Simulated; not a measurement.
# CN on Mg(0001), fcc start, 2x2 cell: photoemission fingerprints, part 3 of 4

What would XPS and UPS show for CN on Mg(0001), fcc start, 2x2 cell?

DFT, PBE, plane-wave PAW, default files, scalar-relativistic.

So far, work function, upper face (eV): step 2 (the clean face) 3.76; step 3 (relaxing the atoms) 5.30.

## Step 4: Bands by layer (continued)

A(k,E), total over k along the path and E. Zero: Fermi level.

Ten even steps from '0' (0.0 eV⁻¹) to '9' (4.2 eV⁻¹), each cell a mean:
```
645475300023443000132223122556
264761121000000002331241111352
847841112200000121023315556448
235311000233333310015331110122
235212000000110000022441013782
985200221000000001210325674139
872021011000000012001222111268
621101101211111211012241116778
142211200012221000110157773740
013120021000000012101234677100
001212001210001210002114310000
002121100012332100120230000000
000321221000000001203310000000
000032112110000122022200000000
000022211112222111223000000000
000013232223332212341000000000
111112434321112243432222222111
000000032233333313100000000000
000000002410000340000000000000
000000000034433100000000000000
000000000000000000000000000000
000001111111111111100000000000
```
Columns: k along the path (Å⁻¹) from 0 to 3.11; rows upwards: E (eV) from -7.7 to 3.18.

A(k,E), top over k along the path and E. Zero: Fermi level.

Ten even steps from '0' (0.01 eV⁻¹) to '9' (1.14 eV⁻¹), each cell a mean:
```
634555522123432111332223113656
265663242001001113442341212552
956742223211110132123226565359
234211000233333310014331111112
134212000011111000022441013772
963200221000000001200215674228
342021011000000012001222211154
311101001211111210011131116644
022201200012221000110136762210
002120021000000012101221223100
000212001210001110002111110000
001011100012322100120111000000
000221221000000001202100000000
000011112110000121021000000000
112222211122222111221122210111
333333443445554434433333333333
666666768665555677787877788666
000000011222222211100000000000
000000000000000000000000000000
000000000000000000000000000000
000000000000000000000000000000
332333444456556544432222222223
```
Columns: k along the path (Å⁻¹) from 0 to 3.11; rows upwards: E (eV) from -7.7 to 3.18.

A(k,E), middle over k along the path and E. Zero: Fermi level.

Values in eV⁻¹, 12 rows by 16 columns, each cell a mean:
```
0.71 0.65 0.76 0.20 0.05 0.06 0.13 0.12 0.03 0.13 0.34 0.28 0.28 0.18 0.51 0.71
0.65 0.83 0.49 0.07 0.16 0.15 0.08 0.10 0.18 0.11 0.32 0.42 0.35 0.42 0.46 0.60
0.56 0.79 0.17 0.19 0.03 0.07 0.13 0.11 0.03 0.07 0.31 0.47 0.27 0.39 0.64 0.61
1.47 0.30 0.16 0.11 0.23 0.13 0.05 0.07 0.12 0.19 0.11 0.38 0.50 0.38 0.30 1.23
0.38 0.25 0.12 0.18 0.07 0.17 0.24 0.21 0.15 0.12 0.15 0.38 0.61 0.52 1.02 0.69
0.10 0.35 0.24 0.11 0.19 0.12 0.05 0.08 0.17 0.14 0.16 0.27 0.82 0.93 0.33 0.03
0.01 0.33 0.26 0.22 0.09 0.10 0.18 0.16 0.07 0.15 0.22 0.43 0.18 0.03 0.01 0.01
0.00 0.02 0.46 0.21 0.21 0.20 0.20 0.20 0.23 0.24 0.37 0.27 0.01 0.01 0.01 0.00
0.00 0.01 0.15 0.40 0.26 0.19 0.21 0.19 0.22 0.29 0.37 0.03 0.01 0.00 0.00 0.00
0.00 0.00 0.01 0.23 0.46 0.29 0.33 0.32 0.33 0.44 0.07 0.00 0.00 0.00 0.00 0.00
0.00 0.00 0.00 0.01 0.16 0.47 0.44 0.45 0.40 0.03 0.00 0.00 0.00 0.00 0.00 0.00
0.00 0.00 0.00 0.01 0.02 0.04 0.06 0.05 0.03 0.01 0.00 0.00 0.00 0.00 0.00 0.00
```
Columns: k along the path (Å⁻¹) from 0 to 3.11; rows upwards: E (eV) from -7.7 to 3.18.

A(k,E), bottom over k along the path and E. Zero: Fermi level.

Ten even steps from '_' (0.00 eV⁻¹) to '@' (2.07 eV⁻¹), each cell a mean:
```
++--==::**==::______..------::______..--..::::--..::..====++
::++--##++__..::..________________::--::....--........::==::
**--**##--____..::::__________..::..__::--::..++====++==--**
..--==::....______..------------..______==::--......__......
..--==....::____________....__________::::==--..____::**##::
@@##==::____::..____________________....__::::==++++--..::@@
##++..__::..__....______________....____..::::....____..**##
++......__....__..::..........::........::::--..__..********
__--....__..::______..::::::..______....__..==######--**--__
__..--....____--::______________..::..__....::==++****..____
____..::..::____..::..______..::..______::....==::..________
____....::....______..------::..____..::__..--______________
______::......::..________________....__----..______________
________--::..__....__________..::..__::::::________________
________..::::____......::::....____....::__________________
__________::..::........::......__::::--____________________
____________::::--..____________::::::..____________________
______________::..::------------..--..______________________
________________::==..________::--__________________________
____________________--====--==..____________________________
____________________________________________________________
____________________________________________________________
```
Columns: k along the path (Å⁻¹) from 0 to 3.11; rows upwards: E (eV) from -7.7 to 3.18.

Peaks of A(k,E) at the labelled points: for each region the eleven nearest the zero at most, each over 6 % of that point's highest, less those above the energy where the solved bands run out; weight and spread sum the levels within three half widths or 0.3 eV, so near peaks share levels. Peaks of the spectral function, the first 40 of 124 rows:

| point | weight on | E (eV) | A (1/eV) | weight near the peak | rms spread of levels (eV) |
| --- | --- | --- | --- | --- | --- |
| K | total | -5.12 | 1.48 | 0.469 | 0.137 |
| K | total | -4.84 | 1.474 | 0.469 | 0.137 |
| K | total | -4.42 | 0.936 | 0.144 | 0 |
| K | total | -0.54 | 2.655 | 2.316 | 0.097 |
| K | total | -0.26 | 15.22 | 3.119 | 0.092 |
| K | total | 0.38 | 11.38 | 2.771 | 0.054 |
| K | total | 1.26 | 4.401 | 0.668 | 0 |
| K | total | 1.92 | 5.57 | 2.165 | 0.098 |
| K | total | 2.12 | 8.538 | 2.165 | 0.098 |
| K | total | 2.78 | 1.367 | 1.336 | 0.101 |
| K | total | 3 | 5.948 | 1.7 | 0.079 |
| K | top | -2.28 | 0.344 | 0.054 | 0 |
| K | top | -0.54 | 1.099 | 0.329 | 0.138 |
| K | top | -0.26 | 1.111 | 0.345 | 0.141 |
| K | top | 0.32 | 3.629 | 0.798 | 0.064 |
| K | top | 1.26 | 1.116 | 0.169 | 0 |
| K | top | 1.92 | 2.82 | 0.63 | 0.095 |
| K | top | 2.12 | 1.335 | 0.63 | 0.095 |
| K | top | 2.68 | 0.423 | 0.207 | 0.123 |
| K | top | 2.78 | 0.438 | 0.343 | 0.124 |
| K | top | 3.02 | 1.544 | 0.46 | 0.089 |
| K | top | 3.08 | 1.486 | 0.42 | 0.054 |
| K | middle | -0.54 | 1.062 | 1.177 | 0.086 |
| K | middle | -0.26 | 7.781 | 1.514 | 0.083 |
| K | middle | 0.32 | 2.112 | 0.594 | 0.052 |
| K | middle | 0.4 | 2.372 | 0.597 | 0.054 |
| K | middle | 1.26 | 1.514 | 0.231 | 0 |
| K | middle | 1.92 | 1.782 | 0.721 | 0.097 |
| K | middle | 2.12 | 2.938 | 0.721 | 0.097 |
| K | middle | 2.78 | 0.486 | 0.465 | 0.093 |
| K | middle | 3.02 | 2.2 | 0.582 | 0.08 |
| K | bottom | -0.26 | 6.318 | 1.258 | 0.056 |
| K | bottom | 0.38 | 6.8 | 1.361 | 0.037 |
| K | bottom | 1.26 | 1.77 | 0.269 | 0 |
| K | bottom | 1.94 | 0.968 | 0.813 | 0.07 |
| K | bottom | 2.12 | 4.261 | 0.813 | 0.07 |
| K | bottom | 2.96 | 2.559 | 0.685 | 0.095 |
| Γ | total | -4.84 | 2.444 | 1.062 | 0.138 |
| Γ | total | -4.56 | 4.527 | 1.062 | 0.138 |
| Γ | total | -3.84 | 3.673 | 0.57 | 0 |

The DOS has structure finer than the step of the table below, so its rows give means over 1 eV, whole bins alone (the curve runs from -20.3 to 4.53 eV). Peaks (eV: height): total -4.9: 14.2, 1.1: 12.8, 3.1: 12.4, 4.1: 15.9; Mg 3s -3.8: 5.70, -2.9: 5.19, -2.5: 5.11, -1.7: 5.93; Mg 3p* 1.1: 8.55, 2.4: 9.33, 3.5: 9.75, 4.0: 14.1; N 2p -18.3: 0.764, -4.9: 4.77, -4.4: 2.03, 3.0: 0.772; C 2p -18.3: 1.04, -7.7: 1.96, -4.9: 5.20, 3.0: 0.807.

* holds the states left over by the projection beside any projected weight of its own. The DOS by E, zero at the Fermi level; means over each step; values in states/eV/cell:

| E (eV) | total | Mg 3s | Mg 3p* | N 2p | C 2p | C 2s | N 2s |
| --- | --- | --- | --- | --- | --- | --- | --- |
| -19 | 0.111 | 0.00116 | 0 | 0.0121 | 0.0165 | 0.0295 | 0.0506 |
| -18 | 1.89 | 0.0196 | 0 | 0.205 | 0.279 | 0.501 | 0.858 |
| -17 | 0 | 0 | 0 | 0 | 0 | 0 | 0 |
| -16 | 0 | 0 | 0 | 0 | 0 | 0 | 0 |
| -15 | 0 | 0 | 0 | 0 | 0 | 0 | 0 |
| -14 | 0 | 0 | 0 | 0 | 0 | 0 | 0 |
| -13 | 0 | 0 | 0 | 0 | 0 | 0 | 0 |
| -12 | 0 | 0 | 0 | 0 | 0 | 0 | 0 |
| -11 | 0 | 0 | 0 | 0 | 0 | 0 | 0 |
| -10 | 0 | 0 | 0 | 0 | 0 | 0 | 0 |
| -9 | 0 | 0 | 0 | 0 | 0 | 0 | 0 |
| -8 | 1.72 | 0.343 | 0.0117 | 0.135 | 0.510 | 0.543 | 0.179 |
| -7 | 0.381 | 0.150 | 0.00232 | 0.0233 | 0.0840 | 0.0910 | 0.0301 |
| -6 | 1.88 | 1.77 | 0.0150 | 0.0374 | 0.0210 | 0.0242 | 0.0159 |
| -5 | 7.31 | 3.24 | 0.103 | 1.91 | 1.91 | 0.0220 | 0.119 |
| -4 | 5.58 | 3.81 | 0.255 | 0.880 | 0.298 | 0.0596 | 0.277 |
| -3 | 5.01 | 4.21 | 0.549 | 0.124 | 0.0636 | 0.0526 | 0.0144 |
| -2 | 6.35 | 4.76 | 1.41 | 0.0913 | 0.0336 | 0.0526 | 0.00457 |
| -1 | 7.02 | 3.48 | 3.36 | 0.102 | 0.0290 | 0.0456 | 0.00247 |
| 0 | 7.46 | 2.21 | 5.05 | 0.119 | 0.0547 | 0.0312 | 0.00191 |
| 1 | 8.02 | 2.25 | 5.39 | 0.221 | 0.127 | 0.0263 | 0.00234 |
| 2 | 10.6 | 1.51 | 8.02 | 0.560 | 0.464 | 0.0208 | 0.00414 |
| 3 | 10.2 | 0.927 | 8.15 | 0.537 | 0.554 | 0.0225 | 0.00434 |
| 4 | 11.7 | 0.908 | 10.4 | 0.163 | 0.220 | 0.0206 | 0.00906 |

Sums over each group's atoms; a table of it gives point samples, which can step over narrow peaks. Table of DOS of the group by E, zero at the Fermi level; 7 of 8 lines; values in states/eV:

| E (eV) | other layers: Mg 3s | layer 3: Mg 3s | layer 2: Mg 3s | layer 1: Mg 3s | adsorbate: N 2p | adsorbate: C 2p | adsorbate: C 2s |
| --- | --- | --- | --- | --- | --- | --- | --- |
| -19 | 0 | 0 | 0 | 0 | 4.6e-6 | 6.3e-6 | 1.1e-5 |
| -18 | 0 | 0 | 6.4e-6 | 0.00426 | 0.0446 | 0.0606 | 0.109 |
| -17 | 0 | 0 | 0 | 0 | 0 | 0 | 0 |
| -16 | 0 | 0 | 0 | 0 | 0 | 0 | 0 |
| -15 | 0 | 0 | 0 | 0 | 0 | 0 | 0 |
| -14 | 0 | 0 | 0 | 0 | 0 | 0 | 0 |
| -13 | 0 | 0 | 0 | 0 | 0 | 0 | 0 |
| -12 | 0 | 0 | 0 | 0 | 0 | 0 | 0 |
| -11 | 0 | 0 | 0 | 0 | 0 | 0 | 0 |
| -10 | 0 | 0 | 0 | 0 | 0 | 0 | 0 |
| -9 | 0 | 0 | 0 | 0 | 0 | 0 | 0 |
| -8 | 1.2e-5 | 2.4e-4 | 0.00447 | 0.0621 | 0.0244 | 0.0936 | 0.0990 |
| -7 | 2.0e-4 | 6.0e-4 | 3.9e-4 | 2.6e-5 | 1.3e-5 | 1.4e-5 | 2.7e-5 |
| -6 | 0.241 | 0.752 | 0.578 | 0.0851 | 0.0180 | 0.00944 | 0.0187 |
| -5 | 0.567 | 0.824 | 0.774 | 0.929 | 2.98 | 3.37 | 0.0108 |
| -4 | 1.09 | 1.17 | 1.38 | 0.622 | 0.488 | 0.214 | 0.0520 |
| -3 | 1.40 | 1.12 | 1.30 | 1.02 | 0.115 | 0.0529 | 0.0456 |
| -2 | 1.28 | 0.898 | 0.981 | 1.19 | 0.0960 | 0.0260 | 0.0340 |
| -1 | 0.977 | 0.853 | 0.831 | 0.997 | 0.104 | 0.0186 | 0.0148 |
| 0 | 0.590 | 0.583 | 0.589 | 0.701 | 0.125 | 0.0545 | 0.0222 |
| 1 | 0.744 | 0.706 | 0.743 | 0.769 | 0.253 | 0.134 | 0.0307 |
| 2 | 0.466 | 0.466 | 0.508 | 0.439 | 0.607 | 0.488 | 0.0223 |
| 3 | 0.306 | 0.191 | 0.191 | 0.291 | 0.729 | 0.758 | 0.0214 |
| 4 | 0.304 | 0.233 | 0.183 | 0.365 | 0.189 | 0.256 | 0.0316 |

This run's widths, added to any smearing of the DOS itself: Gaussian 0.45 eV, Lorentzian 0.1 eV plus 0.03 an eV of depth. Table of intensity by binding energy, zero at the Fermi level; values in % of the maximum within 13 eV:

| binding energy (eV) | 21.2 eV | 150 eV | 400 eV | 1486.7 eV | 9251.7 eV |
| --- | --- | --- | --- | --- | --- |
| -1 | 0.211 | 0.391 | 0.739 | 1.29 | 1.52 |
| 0 | 2.47 | 4.80 | 12.0 | 24.4 | 29.8 |
| 1 | 4.19 | 9.08 | 25.5 | 58.3 | 75.2 |
| 2 | 4.54 | 9.97 | 29.2 | 71.2 | 94.7 |
| 3 | 6.74 | 12.5 | 29.8 | 68.2 | 91.1 |
| 4 | 27.8 | 46.0 | 67.4 | 89.1 | 94.1 |
| 5 | 91.7 | 88.6 | 82.1 | 73.4 | 73.2 |
| 6 | 4.99 | 8.27 | 14.5 | 27.1 | 34.8 |
| 7 | - | 11.9 | 19.2 | 18.9 | 12.5 |
| 8 | - | 31.2 | 50.6 | 45.8 | 24.5 |
| 9 | - | 2.15 | 3.41 | 3.27 | 2.07 |
| 10 | - | 0.893 | 1.41 | 1.40 | 0.964 |
| 11 | - | 0.596 | 0.954 | 0.955 | 0.657 |
| 12 | - | 0.514 | 0.844 | 0.832 | 0.545 |
| 13 | - | 0.539 | 0.910 | 0.875 | 0.531 |
| 14 | - | 0.674 | 1.17 | 1.09 | 0.610 |
| 15 | - | 1.02 | 1.79 | 1.64 | 0.853 |
| 16 | - | 1.96 | 3.49 | 3.16 | 1.56 |
| 17 | - | 6.02 | 10.8 | 9.69 | 4.63 |
| 18 | - | 52.8 | 94.8 | 85.0 | 40.1 |
| 19 | - | 20.4 | 36.7 | 32.9 | 15.6 |
| 20 | - | 3.52 | 6.30 | 5.66 | 2.71 |

Maxima picked by a test of local sharpness, so broad peaks and shoulders can be missing; peaks within 0.45 eV of a curve's cut are left out. Valence peaks, by row:

| photon energy (eV) | binding energy (eV) | height (% of the maximum within 13 eV) | main shell | its share (%) |
| --- | --- | --- | --- | --- |
| 21.2 | 4.85 | 100 | N 2p | 52.28 |
| 21.2 | 0.75 | 4.651 | N 2p | 60.61 |
| 150 | 18.3 | 72 | N 2s | 63.66 |
| 150 | 7.65 | 61.58 | C 2s | 52.93 |
| 150 | 4.8 | 100 | N 2p | 60.18 |
| 150 | 1.6 | 10.47 | Mg 3s | 32.66 |
| 150 | 0.75 | 9.939 | N 2p | 32.85 |
| 400 | 18.3 | 129.3 | N 2s | 70.86 |
| 400 | 7.65 | 100 | C 2s | 56.26 |
| 400 | 4.55 | 99.19 | N 2s | 41.62 |
| 400 | 1.65 | 31.02 | Mg 3s | 69.36 |
| 400 | 0.8 | 26.49 | Mg 3s | 61.76 |
| 1487 | 18.3 | 115.9 | N 2s | 74.84 |
| 1487 | 7.65 | 90.17 | C 2s | 52.46 |
| 1487 | 4.35 | 100 | Mg 3s | 45.44 |
| 1487 | 3 | 68.29 | Mg 3s | 88.78 |
| 1487 | 1.7 | 75.28 | Mg 3s | 91.22 |
| 1487 | 0.9 | 58.74 | Mg 3s | 88.65 |
| 9252 | 18.3 | 54.72 | N 2s | 77.14 |
| 9252 | 7.65 | 47.75 | C 2s | 42.83 |
| 9252 | 3.9 | 94.98 | Mg 3s | 86.17 |
| 9252 | 2.9 | 91.85 | Mg 3s | 96.95 |
| 9252 | 1.7 | 100 | Mg 3s | 97.62 |

The planar mean, electrostatic potential oscillates, so the rows of the table below give means over windows of 2.65 Å about each position, cut where the curve ends. Its maxima inside the range that stand out by 2 % of the span (Å: eV): 8.8: 0.923, 11.4: 0.988, 14.0: 1.01, 17.4: 2.68, 23.9: 5.30. Its minima: 7.5: -11.9, 10.0: -11.7, 12.7: -11.8, 15.3: -11.9, 18.0: 2.10.

From the Fermi level. Table of planar mean, electrostatic potential by z; means over each step:

| z (Å) | planar mean, electrostatic potential (eV) |
| --- | --- |
| 1.32 | 4.01 |
| 3.97 | 3.72 |
| 6.62 | -2.67 |
| 9.27 | -4.15 |
| 11.92 | -4.08 |
| 14.57 | -4.12 |
| 17.22 | 1.05 |
| 19.87 | 5.19 |
| 22.52 | 5.30 |

The intensity has structure finer than the step of the table below, so its rows give means over 1 eV, whole bins alone (the curve runs from -20.3 to 1.43 eV). Peaks (eV: height): N K -4.9: 99.6; N K, E along x -4.9: 129; N K, E along y -4.9: 129; N K, E along z -18.3: 21.8, -7.7: 24.1, -4.4: 125; C K -7.7: 29.7, -4.9: 99.2.

Shapes are the site's partial DOS without matrix elements, which overweights lines from ligand s bands. The intensity by emission energy less the core level's binding energy, zero at the Fermi level; means over each step; 7 of 9 lines; values in % of the unpolarised maximum:

| emission energy less the core level's binding energy (eV) | N K | N K, E along x | N K, E along y | N K, E along z | C K | C K, E along x | C K, E along y |
| --- | --- | --- | --- | --- | --- | --- | --- |
| -19 | 2.41 | 0.0301 | 0.0247 | 7.19 | 3.08 | 0.0315 | 0.0223 |
| -18 | 4.72 | 0.0391 | 0.0286 | 14.1 | 6.16 | 0.0442 | 0.0259 |
| -17 | 0.686 | 0.0349 | 0.0334 | 1.99 | 0.839 | 0.0327 | 0.0303 |
| -16 | 0.234 | 0.0401 | 0.0397 | 0.622 | 0.276 | 0.0367 | 0.0360 |
| -15 | 0.144 | 0.0480 | 0.0478 | 0.337 | 0.164 | 0.0438 | 0.0435 |
| -14 | 0.120 | 0.0589 | 0.0587 | 0.243 | 0.133 | 0.0538 | 0.0536 |
| -13 | 0.121 | 0.0740 | 0.0739 | 0.215 | 0.134 | 0.0678 | 0.0677 |
| -12 | 0.139 | 0.0961 | 0.0960 | 0.225 | 0.158 | 0.0883 | 0.0882 |
| -11 | 0.179 | 0.130 | 0.130 | 0.279 | 0.218 | 0.120 | 0.120 |
| -10 | 0.265 | 0.185 | 0.185 | 0.424 | 0.368 | 0.172 | 0.172 |
| -9 | 0.529 | 0.287 | 0.287 | 1.01 | 0.991 | 0.269 | 0.269 |
| -8 | 4.36 | 0.510 | 0.506 | 12.1 | 14.4 | 0.495 | 0.482 |
| -7 | 3.08 | 1.15 | 1.15 | 6.95 | 7.65 | 1.12 | 1.12 |
| -6 | 6.27 | 6.37 | 6.36 | 6.06 | 5.27 | 6.71 | 6.71 |
| -5 | 67.5 | 80.7 | 80.7 | 41.0 | 62.1 | 90.2 | 90.3 |
| -4 | 36.6 | 17.5 | 17.4 | 74.8 | 16.5 | 14.8 | 14.8 |
| -3 | 7.47 | 6.00 | 6.00 | 10.4 | 3.81 | 2.63 | 2.63 |
| -2 | 4.44 | 5.07 | 5.07 | 3.17 | 1.79 | 0.854 | 0.852 |
| -1 | 4.44 | 5.78 | 5.78 | 1.74 | 1.39 | 0.901 | 0.901 |
| 0 | 2.48 | 3.17 | 3.17 | 0.734 | 1.00 | 0.869 | 0.870 |

Sums over each group's atoms; left-over states aren't shared out by site. Site centres, by row:

| group | element | shell | occupied states | centre of occupied part (eV) | centre up to the window's top (eV) |
| --- | --- | --- | --- | --- | --- |
| adsorbate | N | 2s | 1.551 | -12.96 | -12.74 |
| adsorbate | N | 2p | 3.572 | -5.342 | -3.001 |
| adsorbate | C | 2s | 1.434 | -10.7 | -9.786 |
| adsorbate | C | 2p | 3.269 | -6.419 | -3.69 |
| layer 1 | Mg | 3s | 5.306 | -3.158 | -1.847 |
| layer 2 | Mg | 3s | 5.902 | -3.199 | -2.183 |
| layer 3 | Mg | 3s | 5.944 | -3.194 | -2.187 |
| other layers | Mg | 3s | 5.789 | -2.935 | -1.806 |

Window up to 4.5 eV. Shell moments, by row:

| element | shell | occupied states an atom | centre of occupied part (eV) | rms width of occupied part (eV) | centre up to the window's top (eV) | rms width up to the window's top (eV) |
| --- | --- | --- | --- | --- | --- | --- |
| N | 2s | 1.551 | -12.96 | 6.439 | -12.74 | 6.662 |
| N | 2p | 3.572 | -5.342 | 3.514 | -3.001 | 4.635 |
| C | 2s | 1.434 | -10.7 | 6.108 | -9.786 | 6.758 |
| C | 2p | 3.269 | -6.419 | 3.976 | -3.69 | 5.344 |
| Mg | 3s | 1.434 | -3.121 | 1.806 | -2.005 | 2.674 |
| Mg | 3p* | 0.5111 | -1.164 | 1.087 | 1.907 | 1.932 |

The spectra weight each projected shell by its atomic cross section (Dirac–Hartree–Slater) and angular factor, for unpolarised light with the analyser at 90° from the beam. Broadening, on top of any smearing of the DOS itself: a Gaussian of 0.45 eV and a Lorentzian of 0.1 eV plus 0.03 times the binding energy (full widths), Fermi edge at 300 K. Each atom is damped by exp[−depth/(λ cos θ)], θ = 75° from the normal, λ from the universal curve. Curves are cut 10 eV under the photon energy, above any shell that the free atom's threshold puts out of reach, or at the lower edge of the window: 6.5 eV at 21.2 eV, 20.3 eV at 150 eV, 20.3 eV at 400 eV, 20.3 eV at 1486.7 eV and 20.3 eV at 9251.7 eV. A star in tables and legends marks shells that hold the states left over by the projection (20.0 % of the filled ones), a stand-in for orbitals that the files don't project on. Dipole terms alone, which is rough above 3 keV; no background, satellites or final-state effects.

How the area divides among the shells (%):

| shell | 21.2 eV | 150 eV | 400 eV | 1486.7 eV | 9251.7 eV |
| --- | --- | --- | --- | --- | --- |
| N 2s | 0.0 | 31.7 | 39.3 | 29.8 | 15.4 |
| N 2p | 56.7 | 29.8 | 12.6 | 2.4 | 0.2 |
| C 2s | 1.1 | 20.8 | 22.3 | 15.0 | 6.9 |
| C 2p | 39.0 | 11.8 | 4.5 | 0.8 | 0.1 |
| Mg 3s | 3.0 | 5.1 | 19.8 | 50.9 | 77.2 |
| Mg 3p* | 0.2 | 0.8 | 1.5 | 1.0 | 0.2 |

The run (SCF, states at listed k-points, fields at the nuclei and DOS, PBE, Mg16CN, 18 atoms, k-mesh 6×6×1, cutoff 420 eV) took 2.1 min on 8 threads of Arm Neoverse V1, shared host.

(Part 3 of 4 ends here.)

[Logs are printed without paths, hosts, clocks, repeated set-up lines and the standing remarks that a program may print on its own settings, such as how far it seeks lower states.]

[Hosts, paths, dates, database ids (printed as entryN), source tags and the programs' standing remarks are cut or masked in the printed files.]

[Maps of the electrostatic potential energy from the program leave out the sawtooth potential of an applied field or a dipole correction, so their vacuum need not be flat; work functions include it.]
